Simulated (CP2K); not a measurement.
**Core excitations of naphthalene**

Wanted: line positions and strengths at the C K edge of naphthalene.

Program: CP2K 2026.2. Level of theory: linear-response TDDFT with core-valence separation, all-electron GAPW. Results are calculated unless marked as measured.

Report form: the programs' logs are mostly left out.

## Step 1: Set-up

Bond lengths: C1–C2 1.392 Å, C2–C3 1.396 Å, C3–C4 1.404 Å, C4–C5 1.404 Å, C5–C6 1.396 Å, C6–C7 1.392 Å, C7–C8 1.396 Å, C4–C9 1.414 Å, C8–C9 1.404 Å, C1–C10 1.396 Å, C9–C10 1.404 Å, C1–H11 1.087 Å, C2–H12 1.087 Å, C3–H13 1.088 Å. Angles: C1–C2–C3 120.0°, C1–C2–H12 120.1°, C3–C2–H12 120.0°, C2–C1–C10 120.0°, C2–C1–H11 120.1°, C10–C1–H11 119.9°, C2–C3–C4 120.7°, C2–C3–H13 118.9°, C4–C3–H13 120.3°, C3–C4–C5 121.5°, C3–C4–C9 119.3°, C5–C4–C9 119.3°, C4–C5–C6 120.7°, C4–C5–H14 120.3°.

## Step 2: Geometry

The start structure is a rough guess, built from the bonding pattern.

The input, run.inp:

```
&GLOBAL
  PROJECT mol
  RUN_TYPE GEO_OPT
  PRINT_LEVEL LOW
  PREFERRED_DIAG_LIBRARY SCALAPACK
&END GLOBAL
&MOTION
  &GEO_OPT
    OPTIMIZER BFGS
    MAX_ITER 60
    MAX_FORCE 6.0E-4
    MAX_DR 6.0E-3
    RMS_DR 3.0E-3
  &END GEO_OPT
&END MOTION
&FORCE_EVAL
  &DFT
    BASIS_SET_FILE_NAME BASIS_MOLOPT_UZH
    POTENTIAL_FILE_NAME POTENTIAL_UZH
    CHARGE 0
    &MGRID
      CUTOFF 320
      REL_CUTOFF 40
    &END MGRID
    &SCF
      EPS_SCF 1.0E-6
      MAX_SCF 60
    &END SCF
    &XC
      &XC_FUNCTIONAL PBE
      &END XC_FUNCTIONAL
    &END XC
  &END DFT
  &SUBSYS
    &CELL
      ABC 15 15 15
      PERIODIC XYZ
    &END CELL
    &TOPOLOGY
      &CENTER_COORDINATES
      &END CENTER_COORDINATES
    &END TOPOLOGY
    &COORD
      C     2.277900    1.103700   -0.045900
      C     2.517400   -0.264400    0.043000
      C     1.446600   -1.158800    0.088300
      C     0.121700   -0.695100    0.045100
      C    -0.967000   -1.581200    0.089700
      C    -2.277900   -1.103700    0.045900
      C    -2.517400    0.264400   -0.043000
      C    -1.446600    1.158800   -0.088300
      C    -0.121700    0.695100   -0.045200
      C     0.967000    1.581200   -0.089700
      H     3.110800    1.801000   -0.081200
      H     3.537700   -0.637300    0.077200
      H     1.653700   -2.224200    0.157700
      H    -0.799800   -2.653600    0.159200
      H    -3.110800   -1.801000    0.081200
      H    -3.537700    0.637300   -0.077200
      H    -1.653700    2.224200   -0.157700
      H     0.799800    2.653600   -0.159200
    &END COORD
    &KIND C
      BASIS_SET TZV2P-MOLOPT-PBE-GTH-q4
      POTENTIAL GTH-PBE-q4
    &END KIND
    &KIND H
      BASIS_SET TZV2P-MOLOPT-PBE-GTH-q1
      POTENTIAL GTH-PBE-q1
    &END KIND
  &END SUBSYS
&END FORCE_EVAL
```

Run with:

```sh
$ OMP_NUM_THREADS=2 cp2k.psmp -i run.inp -o run.out
```

Run time: 5.8 min. Hardware: 2 threads of Intel Xeon Platinum 8488C (Sapphire Rapids), shared host; peak memory 1.6 GiB; 9.7 min of CPU time.

The optimisation converged. Bond lengths (Å): C1–C2 1.417, C1–C10 1.380, C2–C3 1.380, C3–C4 1.422, C4–C5 1.421, C4–C9 1.438, C5–C6 1.380, C6–C7 1.417, C7–C8 1.380, C8–C9 1.422, C9–C10 1.421, C–H 1.090.

## Step 3: C K edge, PBEh(45%), aug-cc-pVDZ

One atom of each bonding pattern is excited: C1 (bonded to 2 C and H), counted 4 times, C3 (bonded to 2 C and H), counted 4 times and C4 (bonded to 3 C), counted 2 times.

The input, run.inp:

```
&GLOBAL
  PROJECT mol
  RUN_TYPE ENERGY
  PRINT_LEVEL LOW
  PREFERRED_DIAG_LIBRARY SCALAPACK
&END GLOBAL
&FORCE_EVAL
  &DFT
    BASIS_SET_FILE_NAME EMSL_BASIS_SETS
    POTENTIAL_FILE_NAME POTENTIAL
    AUTO_BASIS RI_XAS MEDIUM
    CHARGE 0
    &MGRID
      CUTOFF 300
      REL_CUTOFF 50
      NGRIDS 5
    &END MGRID
    &QS
      METHOD GAPW
    &END QS
    &POISSON
      PERIODIC NONE
      PSOLVER WAVELET
    &END POISSON
    &SCF
      SCF_GUESS ATOMIC
      EPS_SCF 1.0E-07
      MAX_SCF 60
    &END SCF
    &XC
      &XC_FUNCTIONAL
        &HYB_GGA_XC_PBEH
          _BETA 0.45
        &END HYB_GGA_XC_PBEH
      &END XC_FUNCTIONAL
      &HF
        FRACTION 0.45
        &MEMORY
          MAX_MEMORY 6000
        &END MEMORY
      &END HF
    &END XC
    &XAS_TDP
      &DONOR_STATES
        DEFINE_EXCITED BY_INDEX
        ATOM_LIST 1 3 4
        STATE_TYPES 1s 1s 1s
        N_SEARCH 10
        LOCALIZE
      &END DONOR_STATES
      TAMM_DANCOFF T
      N_EXCITED 30
      GRID C 150 200
      &KERNEL
        RI_REGION 3
        &XC_FUNCTIONAL
          &HYB_GGA_XC_PBEH
            _BETA 0.45
          &END HYB_GGA_XC_PBEH
        &END XC_FUNCTIONAL
        &EXACT_EXCHANGE
          FRACTION 0.45
        &END EXACT_EXCHANGE
      &END KERNEL
    &END XAS_TDP
    &LOCALIZE
    &END LOCALIZE
  &END DFT
  &SUBSYS
    &CELL
      ABC 16 16 16
      PERIODIC NONE
    &END CELL
    &TOPOLOGY
      &CENTER_COORDINATES
      &END CENTER_COORDINATES
    &END TOPOLOGY
    &COORD
      C     2.279459    1.114868   -0.047021
      C     2.521428   -0.278326    0.043664
      C     1.466868   -1.167679    0.088955
      C     0.122793   -0.706849    0.045929
      C    -0.985993   -1.594308    0.090708
      C    -2.279457   -1.114869    0.047004
      C    -2.521429    0.278324   -0.043681
      C    -1.466869    1.167681   -0.088909
      C    -0.122793    0.706846   -0.045995
      C     0.985994    1.594311   -0.090662
      H     3.119927    1.808079   -0.081559
      H     3.547409   -0.645013    0.077410
      H     1.652824   -2.240640    0.158639
      H    -0.796389   -2.666753    0.160076
      H    -3.119926   -1.808077    0.081578
      H    -3.547410    0.645014   -0.077391
      H    -1.652823    2.240639   -0.158654
      H     0.796389    2.666752   -0.160091
    &END COORD
    &KIND C
      BASIS_SET aug-cc-pVDZ
      POTENTIAL ALL
    &END KIND
    &KIND H
      BASIS_SET aug-cc-pVDZ
      POTENTIAL ALL
    &END KIND
  &END SUBSYS
&END FORCE_EVAL
```

It took 6.7 min on 2 threads; peak memory 6 GiB; 12 min of CPU time.

302 basis functions. The leading line of an atom is its first one with 35 % of the strongest within 2.5 eV of its lowest line over the strength cut. The first lines with a strength over 0.0015, states within 0.01 eV together:

```csv
atom,energy (eV),states,"strength, one atom"
"C1 (bonded to 2 C and H), 4 alike",281.28,1,0.0482
,283.11,1,0.0035
,284.23,1,0.0110
,285.36,1,0.0020
,286.03,1,0.0038
,286.67,1,0.0045
,286.92,1,0.0060
"C3 (bonded to 2 C and H), 4 alike",281.00,1,0.0484
,284.29,1,0.0120
,284.44,1,0.0027
,285.91,1,0.0021
,285.95,1,0.0058
,286.86,1,0.0024
,286.93,1,0.0065
"C4 (bonded to 3 C), 2 alike",281.85,1,0.0530
,284.02,1,0.0021
,286.66,1,0.0023
,287.54,2,0.0031
,288.19,1,0.0025
,288.21,1,0.0104
,288.35,1,0.0031
```

On this uncorrected scale the thresholds (GW2X ionisation energy less its shift, from the run below) lie at C1 286.1, C3 286.1 and C4 286.4 eV; lines above them are discretised continuum.

Broadened with Gaussians of full width 0.5 eV, alike atoms added (oscillator strength per eV; rows of zeros left out):

```csv
E (eV),sum,C1,C3,C4
280.25,0.001,0.000,0.001,0.000
280.50,0.024,0.000,0.024,0.000
280.75,0.201,0.016,0.185,0.000
281.00,0.515,0.151,0.364,0.000
281.25,0.541,0.358,0.179,0.004
281.50,0.287,0.213,0.022,0.053
281.75,0.212,0.032,0.001,0.180
282.00,0.154,0.001,0.000,0.153
282.25,0.033,0.000,0.000,0.033
282.50,0.002,0.000,0.000,0.002
282.75,0.006,0.006,0.000,0.000
283.00,0.023,0.023,0.000,0.000
283.25,0.023,0.021,0.002,0.000
283.50,0.007,0.005,0.002,0.000
283.75,0.014,0.006,0.004,0.004
284.00,0.091,0.045,0.038,0.008
284.25,0.189,0.082,0.103,0.004
284.50,0.112,0.037,0.074,0.001
284.75,0.022,0.006,0.016,0.000
285.00,0.017,0.009,0.008,0.000
285.25,0.037,0.019,0.016,0.001
285.50,0.041,0.019,0.019,0.003
285.75,0.085,0.028,0.055,0.002
286.00,0.120,0.047,0.070,0.003
286.25,0.063,0.031,0.027,0.005
286.50,0.066,0.038,0.020,0.008
286.75,0.140,0.070,0.059,0.011
287.00,0.138,0.061,0.069,0.008
287.25,0.061,0.024,0.027,0.009
287.50,0.039,0.010,0.013,0.016
287.75,0.055,0.022,0.014,0.019
288.00,0.117,0.045,0.027,0.045
288.25,0.153,0.044,0.032,0.077
288.50,0.111,0.035,0.020,0.056
288.75,0.055,0.028,0.008,0.018
```

## Step 4: GW2X correction, C K edge

Changed: GW2X switched on. The orbitals of the earlier run with this functional and basis are copied in, so most of the SCF is skipped.

run.inp, as its differences from that of step 3:

```diff
@@ -25,3 +25,3 @@
     &SCF
-      SCF_GUESS ATOMIC
+      SCF_GUESS RESTART
       EPS_SCF 1.0E-07
@@ -64,2 +64,4 @@
       &END KERNEL
+      &GW2X
+      &END GW2X
     &END XAS_TDP
```

Elapsed: 2 min, on 2 threads; peak memory 6.5 GiB.

The closing ENERGY line (-383.372 Ha) differs from the SCF total energy (-385.513 Ha); it is printed after the GW2X step and isn't used here.

Against PBEh(45%) in aug-cc-pVDZ, the leading lines move by +5.68 eV (C1, to 286.96), +5.78 eV (C3, to 286.78) and +5.55 eV (C4, to 287.40).

```csv
atom,GW2X shift (eV),core ionisation energy (eV),leading line (eV),term value (eV)
C1,5.68,291.82,286.96,4.86
C3,5.78,291.92,286.78,5.14
C4,5.55,291.92,287.40,4.52
```

## Step 5: Another functional, C K edge

Changed: functional from PBEh(45%) to PBEh(60%).

run.inp, as its differences from that of step 3:

```diff
@@ -32,3 +32,3 @@
         &HYB_GGA_XC_PBEH
-          _BETA 0.45
+          _BETA 0.60
         &END HYB_GGA_XC_PBEH
@@ -36,3 +36,3 @@
       &HF
-        FRACTION 0.45
+        FRACTION 0.6
         &MEMORY
@@ -57,3 +57,3 @@
           &HYB_GGA_XC_PBEH
-            _BETA 0.45
+            _BETA 0.60
           &END HYB_GGA_XC_PBEH
@@ -61,3 +61,3 @@
         &EXACT_EXCHANGE
-          FRACTION 0.45
+          FRACTION 0.6
         &END EXACT_EXCHANGE
```

Run time: 5.1 min. Hardware: 2 threads; peak memory 6 GiB; 9.2 min of CPU time.

Against PBEh(45%) in aug-cc-pVDZ, the leading lines move by +4.09 eV (C1, to 285.37), +4.13 eV (C3, to 285.13) and +4.09 eV (C4, to 285.94); the strength of C1's goes from 0.0482 to 0.0590. The next line of C1 over the strength cut lies 2.77 eV higher, against 1.83.

## Step 6: GW2X on another functional, C K edge

Changed: functional from PBEh(45%) to PBEh(60%) and GW2X switched on. The orbitals of the earlier run with this functional and basis are copied in, so most of the SCF is skipped.

run.inp, as its differences from that of step 3:

```diff
@@ -25,3 +25,3 @@
     &SCF
-      SCF_GUESS ATOMIC
+      SCF_GUESS RESTART
       EPS_SCF 1.0E-07
@@ -32,3 +32,3 @@
         &HYB_GGA_XC_PBEH
-          _BETA 0.45
+          _BETA 0.60
         &END HYB_GGA_XC_PBEH
@@ -36,3 +36,3 @@
       &HF
-        FRACTION 0.45
+        FRACTION 0.6
         &MEMORY
@@ -57,3 +57,3 @@
           &HYB_GGA_XC_PBEH
-            _BETA 0.45
+            _BETA 0.60
           &END HYB_GGA_XC_PBEH
@@ -61,5 +61,7 @@
         &EXACT_EXCHANGE
-          FRACTION 0.45
+          FRACTION 0.6
         &END EXACT_EXCHANGE
       &END KERNEL
+      &GW2X
+      &END GW2X
     &END XAS_TDP
```

Wall time 1.7 min (2 threads); peak memory 6.5 GiB; 3.2 min of CPU time.

The closing ENERGY line (-383.381 Ha) differs from the SCF total energy (-385.547 Ha); it is printed after the GW2X step and isn't used here.

Against PBEh(45%) in aug-cc-pVDZ, the leading lines move by +4.31 eV (C1, to 285.59), +4.41 eV (C3, to 285.41) and +4.12 eV (C4, to 285.97). The next line of C1 over the strength cut lies 2.78 eV higher, against 1.83.

```csv
atom,GW2X shift (eV),core ionisation energy (eV),leading line (eV),term value (eV)
C1,0.23,291.92,285.59,6.33
C3,0.28,291.98,285.41,6.57
C4,0.03,291.96,285.97,5.99
```

## Step 7: Another basis, C K edge

Changed: basis from aug-cc-pVDZ to 6-311G**.

run.inp, as its differences from that of step 3:

```diff
@@ -98,3 +98,3 @@
     &KIND C
-      BASIS_SET aug-cc-pVDZ
+      BASIS_SET 6-311G**
       POTENTIAL ALL
@@ -102,3 +102,3 @@
     &KIND H
-      BASIS_SET aug-cc-pVDZ
+      BASIS_SET 6-311G**
       POTENTIAL ALL
```

Run time: 2 min. Hardware: 2 threads; peak memory 3.1 GiB; 3.4 min of CPU time.

Against PBEh(45%) in aug-cc-pVDZ, the leading lines move by -0.24 eV (C1, to 281.04), -0.15 eV (C3, to 280.85) and -0.13 eV (C4, to 281.72).

```csv
atom,energy (eV),states,"strength, one atom"
"C1 (bonded to 2 C and H), 4 alike",281.04,1,0.0495
,282.89,1,0.0036
,284.60,1,0.0209
,286.67,1,0.0075
"C3 (bonded to 2 C and H), 4 alike",280.85,1,0.0493
,284.48,1,0.0044
,284.69,1,0.0232
,286.48,1,0.0016
"C4 (bonded to 3 C), 2 alike",281.72,1,0.0542
,283.99,1,0.0028
,286.73,2,0.0043
,287.73,1,0.0046
```

## Step 8: Full TDDFT, C K edge

Changed: the Tamm–Dancoff approximation dropped. The orbitals of the earlier run with this functional and basis are copied in, so most of the SCF is skipped.

run.inp, as its differences from that of step 3:

```diff
@@ -25,3 +25,3 @@
     &SCF
-      SCF_GUESS ATOMIC
+      SCF_GUESS RESTART
       EPS_SCF 1.0E-07
@@ -50,3 +50,3 @@
       &END DONOR_STATES
-      TAMM_DANCOFF T
+      TAMM_DANCOFF F
       N_EXCITED 30
```

The job ended after 96 s (2 threads; peak memory 5.9 GiB).

Against PBEh(45%) in aug-cc-pVDZ, the leading lines stay where they were.

## Step 9: Scalar relativity, C K edge

Changed: relativity from none to ZORA.

run.inp, as its differences from that of step 3:

```diff
@@ -29,2 +29,7 @@
     &END SCF
+    &RELATIVISTIC
+      METHOD ZORA
+      ZORA_TYPE MP
+      TRANSFORMATION ATOM
+    &END RELATIVISTIC
     &XC
```

Elapsed: 12 min, on 2 threads; peak memory 5.6 GiB.

The run stopped without converging, so none of its numbers is a property of the system.

## Step 10: Another input, C K edge

In this try the input is made faulty on purpose, to show what that does.

run.inp, as its differences from that of step 3:

```diff
@@ -13,3 +13,3 @@
     &MGRID
-      CUTOFF 300
+      CUTOFF 60
       REL_CUTOFF 50
```

Run time: 3.4 min. Hardware: 2 threads; peak memory 4.5 GiB.

The input has a fault: the plane-wave cutoff is far too low. Against PBEh(45%) in aug-cc-pVDZ, the leading lines move by +0.40 eV (C1, to 281.68), +7.54 eV (C3, to 288.54) and +6.25 eV (C4, to 288.10); the strength of C1's goes from 0.0482 to 0.0524. The next line of C1 over the strength cut lies 3.61 eV higher, against 1.83.

```csv
atom,energy (eV),states,"strength, one atom"
"C1 (bonded to 2 C and H), 4 alike",281.68,1,0.0524
,285.29,1,0.0125
,286.50,1,0.0033
,287.04,1,0.0056
"C3 (bonded to 2 C and H), 4 alike",288.54,1,0.0482
,292.09,1,0.0021
,292.21,1,0.0124
,293.30,1,0.0034
"C4 (bonded to 3 C), 2 alike",288.10,1,0.0563
,290.94,1,0.0028
,293.13,1,0.0023
,294.41,1,0.0028
```

## Step 11: The C K edge level by level

```csv
level,exact exchange (%),C1 (eV),C3 (eV),C4 (eV)
PBEh(45%),45,281.28,281.00,281.85
PBEh(60%),60,285.37,285.13,285.94
PBEh(45%) + GW2X,45,286.96,286.78,287.40
PBEh(60%) + GW2X,60,285.59,285.41,285.97
```

Leading lines.

## Step 12: Results

```yaml
c_1s_ionisation_energy_pbeh_45_gw2x: C1 291.82, C3 291.92 and C4 291.92 eV
c_k_edge_leading_lines_pbeh_45_gw2x: C1 286.96 eV, C3 286.78 eV and C4 287.40 eV
```

With GW2X the ionisation energy of C1 follows the functional less (291.82 and 291.92 eV) than the term value does (4.86 and 6.33 eV). At the C K edge the leading line of C1 moves from 281.3 eV (PBEh(45%)) to 285.4 eV (PBEh(60%)); with GW2X it lies at 287.0 eV (PBEh(45%)) and 285.6 eV (PBEh(60%)). At PBEh(45%) + GW2X the leading lines run from C3 (bonded to 2 C and H) to C4 (bonded to 3 C) over 0.62 eV. Lines are vertical, at one geometry, with no vibrational structure. GW2X ionisation energies and lines can be off by 1 to 2 eV either way, and a good line position may hide errors that cancel. These values hold no scalar relativity, about 0.1 eV for C 1s. Rydberg lines, and the discretised continuum above threshold, depend on the basis and the box.

[Logs are printed without paths, hosts, clocks, repeated set-up lines and the standing remarks that a program may print on its own settings, such as how far it seeks lower states.]

[Hosts, paths, dates, database ids (printed as entryN), source tags and the programs' standing remarks are cut or masked in the printed files.]
